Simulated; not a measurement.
Entries from a set of simulations; values are calculated unless marked as measured.

```json
{"subject": "InCl3 bilayer (AB) in a perpendicular field", "lattice_ang": [[6.4639, -0.0, 0.0], [-3.2319, 5.5979, -0.0], [0.0, 0.0, 26.9102]], "atoms": [["Cl", 0.6461, 0.9998, 0.3344], ["Cl", 0.0002, 0.6463, 0.3344], ["Cl", 0.3537, 0.3539, 0.3344], ["In", 0.3333, 0.6667, 0.3888], ["In", 0.6667, 0.3333, 0.3886], ["Cl", 0.3523, 0.0004, 0.4426], ["Cl", 0.9996, 0.3519, 0.4426], ["Cl", 0.6481, 0.6477, 0.4426], ["Cl", 0.3144, 0.3329, 0.5574], ["Cl", 0.6671, 0.9814, 0.5574], ["Cl", 0.0186, 0.6856, 0.5574], ["In", 1.0, 0.0, 0.6114], ["In", 0.3333, 0.6667, 0.6112], ["Cl", 0.0206, 0.3336, 0.6656], ["Cl", 0.6664, 0.687, 0.6656], ["Cl", 0.313, 0.9794, 0.6656]], "method": "plane-wave DFT, PBE-D3(BJ), built-in PAW (and 2 further levels or steps)", "program": "unnamed code", "settings_of_one_run": "cutoff 420 eV, 12×12×1 k-mesh, Fermi-Dirac occupations, smearing width 0.05 eV, 2 layers, stack InCl3 bilayer (AB), PAW set soft 2", "cost": "10 runs, 21 min in all on 4 threads of Arm Neoverse V1, shared host (the runs of this entry)", "notes": "The program’s warnings: xc potential rough in thin density. Semilocal functionals give gaps that are too small, and excitons are not included. Spin-orbit coupling is left out, which matters for the bands of elements this heavy.", "results": {"gap_without_field": "3.69 eV", "ionisation_energy_upper_face": "8.15 eV", "electron_affinity_upper_face": "4.46 eV", "equivalent_conductor_thickness_atoms_held": "8.01 Å", "equivalent_conductor_thickness_atoms_relaxed": "8.82 Å"}}
```

[Logs are printed without paths, hosts, clocks, repeated set-up lines and the standing remarks that a program may print on its own settings, such as how far it seeks lower states.]

[Hosts, paths, dates, database ids (printed as entryN), source tags and the programs' standing remarks are cut or masked in the printed files.]

[Maps of the electrostatic potential energy from the program leave out the sawtooth potential of an applied field or a dipole correction, so their vacuum need not be flat; planar profiles and work functions include it.]
